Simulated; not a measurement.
## SrHfO3 (model cell, started as cubic perovskite with Hf in the octahedra), mode at q = (-0.5, -0.5, -0.5) of 186.9i cm⁻¹, pattern of space group no. 167: energy from the parent against largest atomic shift, fitted and tested on a withheld row

System: SrHfO3 (model cell, started as cubic perovskite with Hf in the octahedra), mode at q = (-0.5, -0.5, -0.5) of 186.9i cm⁻¹, pattern of space group no. 167, 2 Sr, 2 Hf and 6 O in the cell. Cell as run: a = 5.754, b = 5.754, c = 5.754 Å, angles 90.0, 60.0, 60.0°, 10 atoms. From the study “SrHfO3 (model cell, started as cubic perovskite with Hf in the octahedra): following an unstable mode”.

Method: DFT LDA, scalar-relativistic, plane waves, PAW; PAW set soft_1. Settings shared by all rows: cutoff 420 eV. Each path keeps the symmetry of its pattern, so a lower phase may lie along a pattern not tried. Spin-orbit coupling is left out, which can matter for the heavy elements here. The starting cell was built on a prototype and not taken from a measurement, so the phase need not exist.

The table, with one value held back:

```csv
largest atomic shift (Å),energy from the parent (meV/atom)
0,0.00
0.04,-0.98
0.08,-3.85
0.14,-11.18
0.22,-24.41
0.32,-39.44
0.45,?
0.6,49.33
```

**Question.** Choose a law, fit it, and give the withheld energy from the parent (largest atomic shift = 0.45 Å).

**Law.** Measured from the parent, where it is zero, the energy is expanded in even powers of the amplitude, as for a mode whose two signs are alike. In symbols, E = c2 u² + c4 u⁴ + c6 u⁶, with energy from the parent in meV/atom.

**Fit.** Least squares on 6 rows gives c2 = -614.607, c4 = 2301.84 and c6 = -594.34.

```csv
largest atomic shift (Å),computed,fit,computed − fit
0.04,-0.98,-0.977,-0.003
0.08,-3.85,-3.839,-0.011
0.14,-11.18,-11.166,-0.014
0.22,-24.41,-24.422,0.012
0.32,-39.44,-39.437,-0.003
0.6,49.33,49.330,0.000
```

The quadratic term is negative, so the parent is unstable along this mode; the fit's minimum lies at u = 0.376 Å, 42.6 meV/atom down.

**Prediction.** At largest atomic shift = 0.45 Å the law predicts -35.003 meV/atom. The computed value is -35.57 meV/atom, 0.567 below the prediction (1.6 % of it). The row lies between fitted rows, so this is an interpolation. The miss is 65 times the rms residual of the fit, 0.009.

Measured cost of this study's runs, whether or not they are used above (LDA, SrHfO3, cutoff 420 eV), all on 8 threads of Arm Neoverse V2, shared host:

| run | atoms | k-mesh | q-mesh | runs | wall time |
| --- | --- | --- | --- | --- | --- |
| SCF | 5 | 4×4×4 | – | 1 | 0.54 s |
| cell relaxation | 5 | 6×6×6 | – | 1 | 3.9 s |
| cell relaxation | 5 | 8×8×8 | – | 1 | 1.9 s |
| DFPT phonons | 5 | 8×8×8 | – | 1 | 42 s |
| DFPT phonons | 5 | 8×8×8 | 4×4×4 | 1 | 8.7 min |
| SCF | 10 | 6×6×6 | – | 16 | 1.6 to 3.2 s each |
| cell relaxation | 10 | 6×6×6 | – | 2 | 6.2 to 21 s each |
| DFPT phonons | 10 | 6×6×6 | – | 1 | 4.1 min |

[Logs are printed without paths, hosts, clocks, repeated set-up lines and the standing remarks that a program may print on its own settings, such as how far it seeks lower states.]

[Hosts, paths, dates, database ids (printed as entryN), source tags and the programs' standing remarks are cut or masked in the printed files.]
